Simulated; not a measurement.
# The stack of 1T-HfS2 under 1T-ZrS2, shifted by a third of the diagonal under a gate, part 2 of 2

How does the stack of 1T-HfS2 under 1T-ZrS2, shifted by a third of the diagonal take up charge from its gate?

Plane-wave DFT, LDA, built-in PAW.

So far. Step 8 (Gated layer, added electrons -11×10¹³ per cm²): Against the uncharged case this takes -8.83 V.

### Step 9. Gated layer, added electrons 2×10¹³ per cm²

The input, input.yaml:

```yaml
crystal:
  lattice:
    - [3.5845390416, 0.0, 0.0]
    - [-1.7922695208, 3.1043018709, 0.0]
    - [0.0, 0.0, 48.135280127]
  atoms:
    - { symbol: S, position: [0.6666666667, 0.3333333333, 0.4092632254] }
    - { symbol: Hf, position: [0.0, 0.0, 0.4389263322] }
    - { symbol: S, position: [0.3333333333, 0.6666666667, 0.468657063] }
    - { symbol: S, position: [0.0, 0.0, 0.5303930141] }
    - { symbol: Zr, position: [0.3333333333, 0.6666666667, 0.5606056313] }
    - { symbol: S, position: [0.6666666667, 0.3333333333, 0.5907367746] }
  periodic: [true, true, false]
  symmetry: { detect: true }
total_charge: -0.022255
kpoints:
  mp_grid: { grid: [36, 36, 1] }
  band_path:
    path: [[0, 0, 0], [0.5, 0, 0], [0.33333333, 0.33333333, 0], [0, 0, 0]]
    npoints: 16
hamiltonian:
  xc: lda
scf:
  occupations: { method: fermi_dirac, width: 0.05 }
  convergence: { dr2_threshold: 1.0e-10 }
output:
  forces: true
  eigenvalues: true
  dos: { projected: true, e_range: [-3, 3], de: 0.01 }
  write_potential: true
  write_density: true
  volumetric_format: npy
  elf: true
external_charges:
  - { charge: 0, barrier: 10, axis: 3, height: 31.935, sigma: 0.25 }
  - { charge: 0.022255, axis: 3, height: 33.435, sigma: 0.5 }
```

On the command line:

```
$ dft run input.yaml --threads 4 --pin off --max-ram 6144MiB --backend cpu --events-out ev --progress --plain --runs-dir out
```

The job ended after 2.3 min (4 threads of Arm Neoverse V2, shared host; peak memory 2 GiB; 9.3 min of CPU time).

The density of states has structure finer than the step of the table below, so its rows give means over 0.2 eV, whole bins alone (the curve runs from -3 to 1.99 eV). Peaks (eV: height): -2.94: 13.2, -2.80: 7.21, -2.70: 4.63, -2.59: 10.1, -1.93: 9.60, -1.42: 6.61, -1.00: 7.12.

Density of states against energy, zero at the Fermi level; means over each step:

```
energy (eV)  density of states (states/eV a cell)
       -2.8                                  4.82
       -2.6                                  4.57
       -2.4                                  4.02
       -2.2                                  5.03
       -2.0                                  6.97
       -1.8                                  6.58
       -1.6                                  3.98
       -1.4                                  4.49
       -1.2                                  1.94
       -1.0                                  2.20
       -0.8                                 0.370
       -0.6                                6.1e-5
       -0.4                                     0
       -0.2                                     0
        0.0                                 0.312
        0.2                                  1.07
        0.4                                  1.60
        0.6                                  2.50
        0.8                                  3.42
        1.0                                  3.56
        1.2                                  3.90
        1.4                                  3.29
        1.6                                  2.77
        1.8                                  3.30
```

Against the uncharged case this takes +1.86 V.

### Step 10. Gated layer, added electrons 6×10¹³ per cm²

Edit input.yaml of step 9 so:

```diff
@@ -14,3 +14,3 @@
   symmetry: { detect: true }
-total_charge: -0.022255
+total_charge: -0.066765
 kpoints:
@@ -35,2 +35,2 @@
   - { charge: 0, barrier: 10, axis: 3, height: 31.935, sigma: 0.25 }
-  - { charge: 0.022255, axis: 3, height: 33.435, sigma: 0.5 }
+  - { charge: 0.066765, axis: 3, height: 33.435, sigma: 0.5 }
```

It took 2.3 min on 4 threads; peak memory 2 GiB; 9.2 min of CPU time.

The density of states has structure finer than the step of the table below, so its rows give means over 0.1 eV, whole bins alone (the curve runs from -3 to 1.99 eV). Peaks (eV: height): -2.85: 8.24, -2.62: 8.82, -2.25: 9.43, -1.98: 10.2, -1.80: 7.30, -1.50: 6.50, -1.05: 8.05.

The density of states by energy, zero at the Fermi level; means over each step:

energy (eV), density of states (states/eV a cell) and a bar:
```
     -2.9        7.2 ##########################
     -2.8        2.9 ##########
     -2.7        2.9 ###########
     -2.6        6.2 ######################
     -2.5        4.3 ###############
     -2.4        4.1 ###############
     -2.3        5.3 ###################
     -2.2        5.4 ####################
     -2.1        5.5 ####################
     -2.0        8.3 ##############################
     -1.9        7.0 ##########################
     -1.8        5.9 #####################
     -1.7        4.6 #################
     -1.6        3.9 ##############
     -1.5        5.0 ##################
     -1.4        2.7 ##########
     -1.3        2.2 ########
     -1.2        1.9 #######
     -1.1        3.3 ############
     -1.0        1.4 #####
     -0.9        0.4 #
     -0.8        0.3 #
     -0.7        0.1 
     -0.6        0.0 
     -0.5        0.0 
     -0.4        0.0 
     -0.3        0.0 
     -0.2        0.0 
     -0.1        0.0 
      0.0        0.9 ###
      0.1        1.1 ####
      0.2        1.1 ####
      0.3        1.2 ####
      0.4        1.7 ######
      0.5        2.4 #########
      0.6        2.6 #########
      0.7        3.0 ###########
      0.8        3.9 ##############
      0.9        3.4 ############
      1.0        3.6 #############
      1.1        3.2 ###########
      1.2        4.0 ###############
      1.3        3.6 #############
      1.4        3.1 ###########
      1.5        3.0 ###########
      1.6        2.9 ##########
      1.7        3.1 ###########
      1.8        3.4 ############
      1.9        3.0 ###########
```

Against the uncharged case this takes +4.83 V.

### Step 11. The series together

This step: plane-wave DFT, LDA, built-in PAW; charging by gates.

The potential behind each gate is read from every run and counted from the uncharged case.

Voltage on the gate against the layer's Fermi level, from the uncharged case. Table of gate voltage by added electrons:

```
added electrons (10¹³ per cm²)  gate voltage (V)
                        -11.00             -8.83
                         -7.00             -5.77
                         -4.00             -3.47
                         -2.00             -1.91
                         -1.00             -1.11
                          0.00                 0
                          2.00              1.86
                          6.00              4.83
```

Charge step over voltage step between neighbouring densities. Total capacitance against added electrons:

```
added electrons (10¹³ per cm²)  total capacitance (µF/cm²)
                         -9.00                        2.10
                         -5.50                        2.08
                         -3.00                        2.06
                         -1.50                        2.01
                         -0.50                        1.44
                          1.00                        1.73
                          4.00                        2.16
```

Work function of the face away from the gate. The work function of the far face by added electrons:

```
added electrons (1e13 /cm²)  work function of the far face (eV)
                     -11.00                                6.37
                      -7.00                                6.40
                      -4.00                                6.40
                      -2.00                                6.38
                      -1.00                                6.36
                       0.00                                6.04
                       2.00                                5.72
                       6.00                                5.73
```

By hand: 10¹³ electrons per cm² are 0.001 e/Å², which by Gauss's law end a field of 0.181 V/Å. At 11×10¹³ holes per cm² the field towards a gate is 1.990 V/Å, which over the 5 Å from the outer atoms would drop 9.95 V; the run needs 8.83 V.

### Step 12. The same run with other settings: scf.occupations.width = 0.025

This step: plane-wave DFT, LDA, built-in PAW.

A run with a changed input: it repeats the earlier run at -1 × 10¹³ added electrons per cm² with scf.occupations.width from 0.05 to 0.025.

input.yaml, the sections that differ from step 10:

```yaml
total_charge: 0.011127
kpoints:
  mp_grid: { grid: [36, 36, 1] }
scf:
  occupations: { method: fermi_dirac, width: 0.025 }
  convergence: { dr2_threshold: 1.0e-10 }
output:
  forces: true
  eigenvalues: true
  write_potential: true
  write_density: true
  volumetric_format: npy
external_charges:
  - { charge: 0, barrier: 10, axis: 3, height: 31.935, sigma: 0.25 }
  - { charge: -0.011127, axis: 3, height: 33.435, sigma: 0.5 }
# crystal, hamiltonian: as in step 10
```

It took 2.1 min on 4 threads; peak memory 2 GiB.

This step gave:

- energy at zero smearing: -23041.6975 eV
- potential beyond the upper barrier and gate, less the barrier, from the Fermi level: 7.194 eV

```
                                                                                quantity  this run  earlier run  difference
potential beyond the upper barrier and gate, less the barrier, from the Fermi level (eV)     7.194        7.156       0.038
```

It moves by +0.0379 eV.

### Step 13. The same run with other settings

An input spoilt on purpose, to show how the run answers: it repeats the earlier run at -1 × 10¹³ added electrons per cm² with crystal.atoms[0].spin to 2.0, and scf.max_iter set to 100.

Edit input.yaml of step 12 so:

```diff
@@ -6,3 +6,3 @@
   atoms:
-    - { symbol: S, position: [0.6666666667, 0.3333333333, 0.4092632254] }
+    - { symbol: S, position: [0.6666666667, 0.3333333333, 0.4092632254], spin: 2.0 }
     - { symbol: Hf, position: [0.0, 0.0, 0.4389263322] }
@@ -20,4 +20,5 @@
 scf:
-  occupations: { method: fermi_dirac, width: 0.025 }
+  occupations: { method: fermi_dirac, width: 0.05 }
   convergence: { dr2_threshold: 1.0e-10 }
+  max_iter: 100
 output:
```

It took 0.01 s on 4 threads; peak memory 0.06 GiB.

The program refused the input before any cycle.

The program's message: “Error: inconsistent input (magnetization.spin_polarized): false but per-atom `spin:`, `per_species`, `initial_magnetization`, `magnetic_field`, or `spin_locking` is set”

The fault put into the input: a moment without spin polarisation.

### Step 14. Outcome

```yaml
gap_with_uncharged_gates: 0.765 eV
gate_voltage_at_11x1e13_holes_per_cm2: -8.83 V
gate_voltage_at_6x1e13_electrons_per_cm2: +4.83 V
total_capacitance_near_9x1e13_holes_per_cm2: 2.10 µF/cm²
```

What this shows: Putting 11×10¹³ holes per cm² on the layer takes -8.83 V on the gate; how far the Fermi level moves against the bands is taken for single layers without spin and with an even electron count alone. Between the first holes and the first electrons the voltage runs over 2.97 V: the drop across the plates for that charge, plus the way of the Fermi level through the region of the 0.77 eV gap. The zero of the voltage lies where the smearing puts the uncharged Fermi level. Plates 5 Å apart would give 1.77 µF/cm² in vacuum; the computed total runs from 1.4 to 2.16 µF/cm². A value over that of the plates means that the screening charge has its centre outside the outer atoms; a low density of states works the other way. Few carriers sample few k-points, so the slopes at the lowest densities depend on the mesh and on the temperature. The gates are charged sheets behind model barriers, not atoms. Spin-orbit coupling is left out, which matters for the bands of elements this heavy.

[Logs are printed without paths, hosts, clocks, repeated set-up lines and the standing remarks that a program may print on its own settings, such as how far it seeks lower states.]

[Hosts, paths, dates, database ids (printed as entryN), source tags and the programs' standing remarks are cut or masked in the printed files.]

[Maps of the electrostatic potential energy from the program leave out the sawtooth potential of an applied field or a dipole correction, so their vacuum need not be flat; planar profiles and work functions include it.]

[The density of states shown here was stored with 400 of the rows of the run's finer table, so its peaks can read low, often by over a quarter, or be missed, and its means over a window can be off by a tenth or more.]
